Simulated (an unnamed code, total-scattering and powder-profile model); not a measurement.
# Local structure from G(r)

The sample is crystalline MgNiAg. G(r) = 4πr[ρ(r) − ρ₀] is calculated in real space: each pair gives a Gaussian of variance (Ui + Uj)(1 − δ₂/r² + Qbroad²r²) and weight bi bj/⟨b⟩², damped by exp(−(Qdamp r)²/2) and cut at Qmax. Settings: neutron weights, Uiso Ag 0.0029, Ni 0.0034, Mg 0.004 Å², Qmax 35 Å⁻¹, Qdamp 0.02 Å⁻¹, Qbroad 0.02 Å⁻¹, δ₂ 0 Å², r up to 15.0 Å.

```text
 0.90  -0.71   1.00  -0.80   1.10  -0.88   1.20  -0.95
 1.30  -1.04   1.40  -1.10   1.50  -1.21   1.60  -1.26
 1.70  -1.36   1.80  -1.42   1.90  -1.51   2.00  -1.60
 2.10  -1.65   2.20  -1.77   2.30  -1.78   2.40  -1.67
 2.50   0.14   2.60   2.96   2.70   4.56   2.80   7.42
 2.90  10.93   3.00   3.63   3.10  -1.81   3.20  -2.53
 3.30  -2.59   3.40  -2.73   3.50  -2.75   3.60  -2.88
 3.70  -2.67   3.80  -1.26   3.90   1.38   4.00   1.34
 4.10  -0.85   4.20  -2.45   4.30  -3.16   4.40  -2.51
 4.50  -2.23   4.60  -1.80   4.70   0.35   4.80   4.38
 4.90   9.16   5.00   8.46   5.10   1.54   5.20  -3.05
 5.30  -3.03   5.40  -2.69   5.50  -1.69   5.60  -1.31
 5.70   0.15   5.80   1.14   5.90  -2.24   6.00  -2.93
 6.10  -1.86   6.20   0.94   6.30   4.88   6.40   5.35
 6.50   0.81   6.60  -3.15   6.70  -4.98   6.80  -5.12
 6.90  -3.71   7.00  -0.44   7.10   4.14   7.20   2.79
 7.30  -1.86   7.40  -0.70   7.50   4.37   7.60   9.54
 7.70   4.80   7.80  -3.15   7.90  -4.48   8.00  -3.77
 8.10  -2.63   8.20   1.06   8.30   0.23   8.40  -2.48
 8.50  -0.25   8.60   4.54   8.70   7.60   8.80   1.48
 8.90  -4.22   9.00  -3.04   9.10  -0.17   9.20  -2.54
 9.30  -4.16   9.40  -2.93   9.50   0.78   9.60   0.54
 9.70  -1.96   9.80  -1.79   9.90   0.45  10.00   7.42
10.10   6.93  10.20  -0.62  10.30   1.69  10.40   6.29
10.50   1.47  10.60  -4.56  10.70  -5.55  10.80  -1.57
10.90  -0.01  11.00  -0.80  11.10   1.73  11.20   1.28
11.30  -3.07  11.40  -5.01  11.50  -3.89  11.60  -3.40
11.70  -3.37  11.80   1.87
```
(pairs of r in Å and G in Å⁻²)

**Question.** Assign the peaks at low r and give the coordination.

| maximum (Å) | G (Å⁻²) | heaviest pairs near it |
| --- | --- | --- |
| 2.89 | 11.0 | Ni–Ni 2.893 Å, 6 per Ni on average; Ag–Ni 2.727 Å, 3 per Ag on average; Ni–Mg 2.597 Å, 3 per Ni on average |
| 3.95 | 1.8 | Ag–Ni 3.975 Å, 3 per Ag on average; Ni–Mg 3.888 Å, 3 per Ni on average |

Weights bi bj/⟨b⟩² an atom pair: Ag–Ag 0.68, Ag–Ni 1.18, Ag–Mg 0.61, Ni–Ni 2.05, Ni–Mg 1.07, Mg–Mg 0.56.

Some elements scatter nearly alike (Ag and Mg), so their split among the neighbours comes from the model, not from G(r).

Below the shortest distance G follows −4πρ₀r with ρ₀ = 0.0633 Å⁻³, a slope of -0.796 Å⁻³. The cut at Qmax adds ripples of period 2π/Qmax = 0.18 Å.

The structure:

Space group P3m1 (no. 156), a = 2.8931 Å, c = 6.5367 Å.

| site | atom | x | y | z |
| --- | --- | --- | --- | --- |
| 1b | Ag | 1/3 | 2/3 | 0.9856 |
| 1c | Ni | 2/3 | 1/3 | 0.6560 |
| 1a | Mg | 0 | 0 | 0.3517 |

A made-up structure: cell and coordinates come from a PBE relaxation of a made-up starting structure.

The run (unnamed code, cell relaxation, PBE, spin-polarised, MgNiAg, 3 atoms, k-mesh 10×10×4, cutoff 420 eV) took 32 s on 4 threads of Arm Neoverse V1, shared host.

[Logs are printed without paths, hosts, clocks, repeated set-up lines and the standing remarks that a program may print on its own settings, such as how far it seeks lower states.]

[A formula made up here can match a known compound.]
